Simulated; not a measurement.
# SbI3 monolayer in a perpendicular field

What dipole does a perpendicular field induce in the SbI3 monolayer, and does the gap follow? A positive field points along +c.

Method: plane-wave DFT, PBE-D3(BJ), built-in PAW.

## (1) Starting point

The cell holds 8 atoms: 6 I and 2 Sb. Its edges and angles: a = 6.907 Å, b = 6.907 Å, c = 37.249 Å, α = 90.0°, β = 90.0°, γ = 120.0°. Vacuum lies along c.

## (2) Relaxation

The starting cell is a guess, so the in-plane lattice and the atoms are relaxed first, with the slab cut off from its images along the normal.

File input.yaml:

```yaml
crystal:
  lattice:
    - [6.90675, 0.0, 0.0]
    - [-3.453375, 5.9814209576, 0.0]
    - [0.0, 0.0, 37.2494780018]
  atoms:
    - { symbol: I, position: [0.64, 0.0, 0.4577245351] }
    - { symbol: I, position: [0.0, 0.64, 0.4577245351] }
    - { symbol: I, position: [0.36, 0.36, 0.4577245351] }
    - { symbol: Sb, position: [0.3333333333, 0.6666666667, 0.5] }
    - { symbol: Sb, position: [0.6666666667, 0.3333333333, 0.5] }
    - { symbol: I, position: [0.36, 0.0, 0.5422754649] }
    - { symbol: I, position: [0.0, 0.36, 0.5422754649] }
    - { symbol: I, position: [0.64, 0.64, 0.5422754649] }
  periodic: [true, true, false]
kpoints:
  mp_grid: { grid: [6, 6, 1] }
hamiltonian:
  xc: pbe
  dispersion: d3bj
scf:
  occupations: { method: fermi_dirac, width: 0.05 }
  convergence: { dr2_threshold: 1.0e-09 }
relax:
  f_tol: 0.004
  max_steps: 90
  cell: {}
output:
  write_potential: true
  write_density: true
  volumetric_format: npy
```

Started as:

```
$ dft run input.yaml --threads 4 --pin off --max-ram 6144MiB --backend cpu --events-out ev --progress --plain --runs-dir out
```

Numbers of over 12 decimals in the logs are rounded to 6 here.

The log of the run:

```text
Warning: relax.cell: scf.convergence.dr2_threshold = 1e-9 eV is looser than the 4.62671727011e-10 eV advised for a relaxation that steers and ends on the stress (1e-10 eV for each atom of the cell: 8, times the square of relax.cell.stress_2d_tol = 0.05 N/m over 13.1 Å (the atoms' height at the walk's start and 5 Å past either face), 3.802e-2 GPa, over a crystal's default 0.05). What an SCF threshold leaves in a stress goes as its square root, and in the free energy as the threshold itself, and one threshold admits the most on a small cell: [figures from the program's tests cut] Set scf.convergence.dr2_threshold to 4.62671727011e-10 eV or tighter. [rest of the remark cut]
Engine: dft, x86_64-unknown-linux-gnu
Pseudopotentials: kind: paw
Pseudopotential: I, paw, valence charge 17, recommended cutoff 420 eV (normal), I.paw
Pseudopotential: Sb, paw, valence charge 15, recommended cutoff 420 eV (normal), Sb.paw
Functional definition: PBE
  parameter kappa = 0.804
  parameter beta = 0.066725
  exchange = pbe_x(kappa = kappa, mu = beta*pi^2/3)
  correlation = pbe_c(beta = beta)
Crystal: 8 atoms, lattice volume = 1538.857 Å³
Basis set: ecut = 420 eV, 30125 PW (Γ), exchange–correlation on 96×96×500 points (8 copies of the dense FFT grid, shifted against one another)
Bands: 80, of which v1, the nominal top of the filled ones, is band 66 counted from 1 (65 counted from 0)
Symmetry: 12 space group operations
Space group: P-31m (ITA 162), of the structure as read, at distance tolerance 1.2e-4 Å
k-points: 7 of 36
Non-local potential: I, projectors of the file, l = 0: 2, l = 1: 2, l = 2: 2, l = 3: 2
Non-local potential: Sb, projectors of the file, l = 0: 2, l = 1: 2, l = 2: 2, l = 3: 2
PAW form: soft (Blöchl's): semilocal exchange-correlation on the pseudo side does not see the compensation charge
PAW one-centre angular grid: I, 590 points (default); XC on 64 Gauss nodes
PAW one-centre angular grid: Sb, 590 points (default); XC on 64 Gauss nodes
Initial density: superposition of atomic densities (neutral atoms: chi_scale 0, normalization atom), corrected by the library's trained network
Initial wavefunctions: pseudopotential atomic-orbital guess
Functional: x = pbe(κ = 0.804, μ = 0.219515), c = pbe(β = 0.066725)
SCF iter   1: F=—  HF=-58046.884249 eV  |F-HF|=—  |Δ(HF+E_count)|=         —  Δρ=5.44e-4  dr2=4.01e-3  ethr=1.77e-3  ⟨swp⟩=19.9  Hψ=4025  notcnv=0  defer=9
preconditioner: auto → Resta (q_TF=auto, 1.812 Å⁻¹)  ε∞=1.5  [insulator: Δε(μ)=2.246 eV  Ē_g=10.174 eV  σ=0.050 eV  W_gap=1.00  n_scr=122 (ndim 8)  ℏωp=6.8 eV  f_vac=0.805  D(μ)=0.00/eV (n_scr^D=0)  ε∞_Penn≈1.5  vacuum switching on, ρ_ref=7.5e-3 e/Å³]
SCF iter   2: F=—  HF=-58046.888205 eV  |F-HF|=—  |Δ(HF+E_count)|=   3.96e-3  Δρ=2.66e-4  dr2=6.54e-4  ethr=3.04e-6  ⟨swp⟩=4.1  Hψ=1454  notcnv=0  defer=48
SCF iter   3: F=—  HF=-58046.889647 eV  |F-HF|=—  |Δ(HF+E_count)|=   1.44e-3  Δρ=8.39e-5  dr2=6.49e-5  ethr=4.95e-7  ⟨swp⟩=3.0  Hψ=923  notcnv=0  defer=48
SCF iter   4: F=—  HF=-58046.889830 eV  |F-HF|=—  |Δ(HF+E_count)|=   1.83e-4  Δρ=2.16e-5  dr2=4.82e-6  ethr=4.92e-8  ⟨swp⟩=3.4  Hψ=1174  notcnv=0  defer=48
SCF iter   5: F=—  HF=-58046.889633 eV  |F-HF|=—  |Δ(HF+E_count)|=   1.97e-4  Δρ=9.48e-6  dr2=3.28e-6  ethr=3.65e-9  ⟨swp⟩=3.0  Hψ=1134  notcnv=0  defer=52
SCF iter   6: F=—  HF=-58046.889632 eV  |F-HF|=—  |Δ(HF+E_count)|=   5.69e-7  Δρ=3.27e-6  dr2=3.64e-7  ethr=2.48e-9  ⟨swp⟩=3.0  Hψ=1104  notcnv=0  defer=52
SCF iter   7: F=—  HF=-58046.889633 eV  |F-HF|=—  |Δ(HF+E_count)|=   4.04e-7  Δρ=1.29e-6  dr2=1.94e-8  ethr=2.76e-10  ⟨swp⟩=3.0  Hψ=814  notcnv=0  defer=52
SCF iter   8: F=—  HF=-58046.889633 eV  |F-HF|=—  |Δ(HF+E_count)|=   1.73e-7  Δρ=2.93e-7  dr2=1.93e-9  ethr=1.47e-11  ⟨swp⟩=4.0  Hψ=1336  notcnv=0  defer=52
SCF iter   9: F=-58046.889633 eV  HF=-58046.889633 eV  |F-HF|=5.14e-9  |Δ(HF+E_count)|=   1.01e-9  Δρ=6.74e-8  dr2=5.78e-11  ethr=1.00e-12  ⟨swp⟩=11.3  Hψ=3454  notcnv=0
SCF 1 converged in 9 iterations: F = -58046.889633 eV  dr2 = 5.78e-11
  greatest PAW one-centre occupation: 0.999 electrons in one spin orbital (limit 2), on the I atom at site 5 (counted from 0), in its partial waves of l = 2
relax step   1: F+E_penalty+E_count = -58046.88963296 eV  Δ(F+E_penalty+E_count) = +0.000e0 eV  max|allowed force component| = 3.008e0 eV/Å  Δτ_max = 0.0000 Å  P = +11.019 N/m  Ω = 1538.857 Å³  fix = [c, alpha, beta]  reactions: c +0.000 N/m  (9 SCF iters, accepted)
Crystal: 8 atoms, lattice volume = 1574.075 Å³
Basis set: ecut = 420 eV, 30827 PW (Γ), exchange–correlation on 96×96×500 points (8 copies of the dense FFT grid, shifted against one another)
Initial density: handed on by an earlier stage of this run
Initial wavefunctions: those handed on with the density
iter 1 solved again at ethr=1.86e-4 eV; its pass at ethr=3.10e-3 eV (dr2=2.45e-1 eV) is discarded
SCF iter   1: F=—  HF=-58050.212788 eV  |F-HF|=—  |Δ(HF+E_count)|=         —  Δρ=3.24e-3  dr2=2.30e-1  ethr=1.86e-4  ⟨swp⟩=5.3  Hψ=3491  notcnv=0  defer=2
preconditioner: auto → Resta (q_TF=auto, 1.805 Å⁻¹)  ε∞=1.5  [insulator: Δε(μ)=2.404 eV  Ē_g=9.706 eV  σ=0.050 eV  W_gap=1.00  n_scr=128 (ndim 8)  ℏωp=6.7 eV  f_vac=0.796  D(μ)=0.00/eV (n_scr^D=0)  ε∞_Penn≈1.5  vacuum switching on, ρ_ref=6.8e-3 e/Å³]
SCF iter   2: F=—  HF=-58050.179473 eV  |F-HF|=—  |Δ(HF+E_count)|=   3.33e-2  Δρ=1.63e-3  dr2=6.56e-2  ethr=1.74e-4  ⟨swp⟩=6.1  Hψ=1152  notcnv=0  defer=1
SCF iter   3: F=—  HF=-58050.167422 eV  |F-HF|=—  |Δ(HF+E_count)|=   1.21e-2  Δρ=1.02e-3  dr2=6.90e-3  ethr=4.97e-5  ⟨swp⟩=3.9  Hψ=1051  notcnv=0  defer=3
SCF iter   4: F=—  HF=-58050.168385 eV  |F-HF|=—  |Δ(HF+E_count)|=   9.62e-4  Δρ=2.38e-4  dr2=4.72e-4  ethr=5.22e-6  ⟨swp⟩=2.7  Hψ=1010  notcnv=0  defer=3
SCF iter   5: F=—  HF=-58050.168440 eV  |F-HF|=—  |Δ(HF+E_count)|=   5.56e-5  Δρ=4.83e-5  dr2=1.99e-5  ethr=3.58e-7  ⟨swp⟩=3.9  Hψ=1192  notcnv=0  defer=3
SCF iter   6: F=—  HF=-58050.168460 eV  |F-HF|=—  |Δ(HF+E_count)|=   1.96e-5  Δρ=9.09e-6  dr2=1.09e-6  ethr=1.51e-8  ⟨swp⟩=4.0  Hψ=1252  notcnv=0  defer=3
SCF iter   7: F=—  HF=-58050.168254 eV  |F-HF|=—  |Δ(HF+E_count)|=   2.06e-4  Δρ=3.23e-6  dr2=1.11e-7  ethr=8.22e-10  ⟨swp⟩=3.0  Hψ=1129  notcnv=0  defer=3
SCF iter   8: F=—  HF=-58050.168254 eV  |F-HF|=—  |Δ(HF+E_count)|=   7.79e-8  Δρ=7.66e-7  dr2=5.63e-9  ethr=8.40e-11  ⟨swp⟩=4.0  Hψ=1279  notcnv=0  defer=3
SCF iter   9: F=-58050.168254 eV  HF=-58050.168254 eV  |F-HF|=9.75e-10  |Δ(HF+E_count)|=   1.56e-8  Δρ=1.27e-7  dr2=2.28e-10  ethr=1.00e-12  ⟨swp⟩=11.3  Hψ=3458  notcnv=0
SCF 2 converged in 9 iterations: F = -58050.168254 eV  dr2 = 2.28e-10
[...]
relax step   5: F+E_penalty+E_count = -58051.09502182 eV  Δ(F+E_penalty+E_count) = -1.032e-2 eV  max|allowed force component| = 1.135e-2 eV/Å  Δτ_max = 0.0170 Å  P = +0.105 N/m  Ω = 1758.541 Å³  energy of the carried Pulay correction = -5.968e-3 eV  fix = [c, alpha, beta]  reactions: c +0.000 N/m  (7 SCF iters, accepted)
[...]
relax step   6: F+E_penalty+E_count = -58051.09562276 eV  Δ(F+E_penalty+E_count) = -6.009e-4 eV  max|allowed force component| = 9.333e-4 eV/Å  Δτ_max = 0.0039 Å  P = +0.009 N/m  Ω = 1768.127 Å³  energy of the carried Pulay correction = -6.211e-3 eV  fix = [c, alpha, beta]  reactions: c +0.000 N/m  (7 SCF iters, accepted)
Basis set: ecut = 420 eV, 34721 PW (Γ), exchange–correlation on 100×100×500 points (8 copies of the dense FFT grid, shifted against one another)
Initial wavefunctions: pseudopotential atomic-orbital guess (no wavefunctions were taken with the density)
iter 1 solved again at ethr=1.35e-6 eV; its pass at ethr=3.10e-3 eV (dr2=1.78e-3 eV) is discarded
SCF iter   1: F=—  HF=-58050.947016 eV  |F-HF|=—  |Δ(HF+E_count)|=         —  Δρ=6.09e-4  dr2=2.63e-4  ethr=1.35e-6  ⟨swp⟩=5.0  Hψ=5580  notcnv=0
preconditioner: auto → Resta (q_TF=auto, 1.770 Å⁻¹)  ε∞=1.5  [insulator: Δε(μ)=2.201 eV  Ē_g=9.176 eV  σ=0.050 eV  W_gap=1.00  n_scr=152 (ndim 8)  ℏωp=6.4 eV  f_vac=0.795  D(μ)=0.00/eV (n_scr^D=0)  ε∞_Penn≈1.5  vacuum switching on, ρ_ref=6.1e-3 e/Å³]
SCF iter   2: F=—  HF=-58051.047038 eV  |F-HF|=—  |Δ(HF+E_count)|=   1.00e-1  Δρ=3.05e-4  dr2=8.27e-5  ethr=2.00e-7  ⟨swp⟩=4.0  Hψ=1058  notcnv=0
SCF iter   3: F=—  HF=-58051.085639 eV  |F-HF|=—  |Δ(HF+E_count)|=   3.86e-2  Δρ=1.43e-4  dr2=2.55e-5  ethr=6.27e-8  ⟨swp⟩=4.0  Hψ=1076  notcnv=0
SCF iter   4: F=—  HF=-58051.097648 eV  |F-HF|=—  |Δ(HF+E_count)|=   1.20e-2  Δρ=5.79e-5  dr2=7.09e-6  ethr=1.93e-8  ⟨swp⟩=3.0  Hψ=927  notcnv=0  defer=11
SCF iter   5: F=—  HF=-58051.100252 eV  |F-HF|=—  |Δ(HF+E_count)|=   2.60e-3  Δρ=1.49e-5  dr2=5.77e-7  ethr=5.37e-9  ⟨swp⟩=3.0  Hψ=830  notcnv=0  defer=12
SCF iter   6: F=—  HF=-58051.100524 eV  |F-HF|=—  |Δ(HF+E_count)|=   2.73e-4  Δρ=2.34e-6  dr2=1.85e-8  ethr=4.37e-10  ⟨swp⟩=4.0  Hψ=1204  notcnv=0  defer=13
SCF iter   7: F=—  HF=-58051.100540 eV  |F-HF|=—  |Δ(HF+E_count)|=   1.54e-5  Δρ=4.25e-7  dr2=1.51e-9  ethr=1.40e-11  ⟨swp⟩=3.9  Hψ=1233  notcnv=0  defer=13
iter 8 met the thresholds in force, and the SCF goes on: an eigenvalue changes by 1.45 meV, over its tolerance of 1.01 meV (output.eigenvalues, Limitations)
SCF iter   8: F=-58051.100541 eV  HF=-58051.100541 eV  |F-HF|=1.53e-8  |Δ(HF+E_count)|=   1.10e-6  Δρ=8.79e-8  dr2=1.56e-10  ethr=1.00e-12  ⟨swp⟩=30.6  Hψ=4363  notcnv=0
iter 9 met the thresholds in force, and the SCF goes on: an eigenvalue changes by 2.70 meV, over its tolerance of 1.00 meV (output.eigenvalues, Limitations)
SCF iter   9: F=-58051.100541 eV  HF=-58051.100541 eV  |F-HF|=2.74e-9  |Δ(HF+E_count)|=   1.24e-8  Δρ=2.22e-8  dr2=9.44e-12  ethr=1.00e-12  ⟨swp⟩=9.6  Hψ=3068  notcnv=0
Mixer restart at iter 9: flushing history
SCF iter  10: F=-58051.100541 eV  HF=-58051.100541 eV  |F-HF|=3.20e-10  |Δ(HF+E_count)|=   2.88e-9  Δρ=2.04e-8  dr2=1.29e-11  ethr=1.00e-12  ⟨swp⟩=8.4  Hψ=2728  notcnv=0
SCF 7 converged in 10 iterations: F = -58051.100541 eV  dr2 = 1.29e-11
relax step   7: F+E_penalty+E_count = -58051.10054081 eV  Δ(F+E_penalty+E_count) = -4.918e-3 eV  max|allowed force component| = 1.106e-3 eV/Å  Δτ_max = 0.0000 Å  P = +0.018 N/m  Ω = 1768.127 Å³  fix = [c, alpha, beta]  reactions: c +0.000 N/m  stress off target by 1.75e-2 N/m on what of the cell is left free  SCF on the basis re-selected at this cell (its energy is not comparable with the rows above)  (10 SCF iters)
basis re-selected at this cell: Δ(F+E_penalty+E_count) = -4.918e-3 eV, ΔP = +0.008 N/m vs the last step (what re-selecting the basis moved, of the pressure what is left beyond the Pulay correction that the steps carried, after the strain that the cell walked since its last selection, with what the two solves' SCF thresholds leave and, on support functions, any second-order correction that the steps lacked; it is no measure of the basis error at this ecutwfc). The dense FFT grid was sized anew with the basis: this SCF ran on 50×50×250 points, the steps before it on 48×48×250, so part of this shift can come from that change (see relax.cell in the input reference). [rest of the remark cut]
SCF converged after 10 iterations
an eigenvalue changed by more than its tolerance at an iteration that met the thresholds in force, so the SCF went on 2 times, its first undamped step at iteration 9: the last check found none over its tolerance
Free energy (F): -58051.100541 eV
Harris-Foulkes:  -58051.100541 eV  (|F-HF|=3.20e-10)
Internal energy: -58051.100541 eV  (E = F + TS)
E sigma→0 (E₀):  -58051.100541 eV
Fermi energy:    -4.937306 eV
--- Per-component energies (eV) ---
  E_band       = -4251.640797
  E_kinetic    = 1540.939949
  E_local      = -262250.886276  (includes V_loc(G=0)·N_el)
  E_nonlocal   = 173.894011
  E_hartree    = 130358.771634
  E_xc         = -1042.555549
  E_vxc        = -959.728674  (∫ρ·V_xc dr)
  E_paw        = -38039.964689  (= ΣΔE_a)
  E_vpaw       = -3473.403446  (= ΣTr[D̂ρ^β])
  E_aug_tail   = -0.000060  (compensation charges beyond the density's cutoff)
  E_ewald      = 111210.564955
  E_disp       = -1.864515  (pairwise vdW)
  E_smearing   = -0.000000  (= −TS)
  E_closure    = -0.000000  (closes the sum)
  Σ components = -58051.100541   (vs F -58051.100541, Δ=0.00e0)
--- Forces (eV/Å), atoms counted from 1 ---
  atom   1  I     -0.00081556     0.00000000     0.00110647
  atom   2  I      0.00040778    -0.00070630     0.00110647
  atom   3  I      0.00040778     0.00070630     0.00110647
  atom   4  Sb     0.00000000     0.00000000     0.00000000
  atom   5  Sb     0.00000000    -0.00000000    -0.00000000
  atom   6  I      0.00081556    -0.00000000    -0.00110647
  atom   7  I     -0.00040778     0.00070630    -0.00110647
  atom   8  I     -0.00040778    -0.00070630    -0.00110647
  max |Σ_I F_I| component: 4.34e-19 eV/Å
--- 2D stress c σ (N/m, compression-positive) ---
        0.017546       0.000000       0.000000
        0.000000       0.017546       0.000000
        0.000000       0.000000       0.000000
  P = ½ c Tr σ = 0.0175 N/m
--- Band table (eV; the first three rows and the last of 7) ---
  k-point 0: bands = [... 62 lower, -6.5233, -6.5233, -6.4094, -6.3681, -3.8859, -3.6466, -3.6466, -2.9520, ... 10 higher]
  k-point 1: bands = [... 62 lower, -6.6087, -6.5474, -6.2938, -6.1153, -3.7362, -3.6442, -3.5448, -2.9780, ... 10 higher]
  k-point 2: bands = [... 62 lower, -6.7917, -6.6466, -6.2731, -6.0905, -3.7263, -3.4335, -3.2676, -3.0963, ... 10 higher]
  k-point 6: bands = [... 62 lower, -6.5510, -6.5510, -6.4104, -6.4104, -3.5666, -3.5666, -3.2524, -3.2315, ... 10 higher]
  ° read free of the cell's end (the report's vacuum.weakly_bound_levels)
--- Relaxed structure (6 steps of the walk, 6 accepted, 1 SCFs on fresh bases) ---
  F+E_penalty+E_count = -58051.10054081 eV   max|allowed force component| = 1.106e-3 eV/Å   (the final SCF, on the basis selected at the relaxed cell)
  cell:  # Å, volume = 1768.1268 Å³
    - [7.403401, 0, 0]
    - [-3.701701, 6.411534, 0]
    - [0, 0, 37.2494780018]
  atoms:
    - { symbol: I, position: [0.662374, 0, 0.451966] }
    - { symbol: I, position: [-5.551115123125783e-17, 0.662374, 0.451966] }
    - { symbol: I, position: [0.337626, 0.337626, 0.451966] }
    - { symbol: Sb, position: [0.333333, 0.666667, 0.5] }
    - { symbol: Sb, position: [0.666667, 0.333333, 0.5] }
    - { symbol: I, position: [0.337626, 0, 0.548034] }
    - { symbol: I, position: [-5.551115123125783e-17, 0.337626, 0.548034] }
    - { symbol: I, position: [0.662374, 0.662374, 0.548034] }
```

Elapsed: 71 s, on 4 threads of Intel Xeon Platinum 8488C (Sapphire Rapids), shared host; peak memory 3.6 GiB; 4.6 min of CPU time.

The steps of the relaxation:

```
step  energy less that of the first step (eV)  largest force component (eV/Å)  volume (Å³)
   1                                   0.0000                          3.0084      1538.86
   2                                  -3.2786                          1.0569      1574.07
   3                                  -4.0634                          0.3187      1655.18
   4                                  -4.1951                          0.0450      1729.43
   5                                  -4.2054                          0.0113      1758.54
   6                                  -4.2060                          0.0009      1768.13
  7*                                  -4.2109                          0.0011      1768.13
```

Relaxation steps marked * repeat the geometry before them on a plane-wave basis chosen anew for their cell, so energy and pressure can jump there.

Forces are held to the 12 operations that the run works with; a distortion that breaks them can't arise in this run.

```csv
cell as run,before,after,change
a (Å),6.907,7.403,+7.2 %
b (Å),6.907,7.403,+7.2 %
```

The atoms that moved most (Å, along periodic axes as changes of fractional coordinates times the final cell, across vacuum about the mean position):

```csv
atom,dx,dy,dz,length
I7,0.083,-0.143,0.214,0.271
I6,-0.166,0.000,0.214,0.271
I8,0.083,0.143,0.214,0.271
I3,-0.083,-0.143,-0.214,0.271
I1,0.166,0.000,-0.214,0.271
I2,-0.083,0.143,-0.214,0.271
```

Final coordinates:

```cif
data_structure
_symmetry_space_group_name_H-M 'P 1'
_symmetry_Int_Tables_number 1
_cell_length_a 7.4034
_cell_length_b 7.4034
_cell_length_c 37.2495
_cell_angle_alpha 90.000
_cell_angle_beta 90.000
_cell_angle_gamma 120.000
_cell_volume 1768.13
loop_
_atom_site_label
_atom_site_type_symbol
_atom_site_fract_x
_atom_site_fract_y
_atom_site_fract_z
_atom_site_occupancy
I1 I 0.66237 0.00000 0.45197 1
I2 I 0.00000 0.66237 0.45197 1
I3 I 0.33763 0.33763 0.45197 1
Sb4 Sb 0.33333 0.66667 0.50000 1
Sb5 Sb 0.66667 0.33333 0.50000 1
I6 I 0.33763 0.00000 0.54803 1
I7 I 0.00000 0.33763 0.54803 1
I8 I 0.66237 0.66237 0.54803 1
```

This step gave:

```
gap on the k-mesh : 2.205 eV
```

The lattice constant a goes from 6.907 to 7.403 Å.

[end of part 1 of 2]

[Logs are printed without paths, hosts, clocks, repeated set-up lines and the standing remarks that a program may print on its own settings, such as how far it seeks lower states.]

[Hosts, paths, dates, database ids (printed as entryN), source tags and the programs' standing remarks are cut or masked in the printed files.]

[Maps of the electrostatic potential energy from the program leave out the sawtooth potential of an applied field or a dipole correction, so their vacuum need not be flat; planar profiles and work functions include it.]
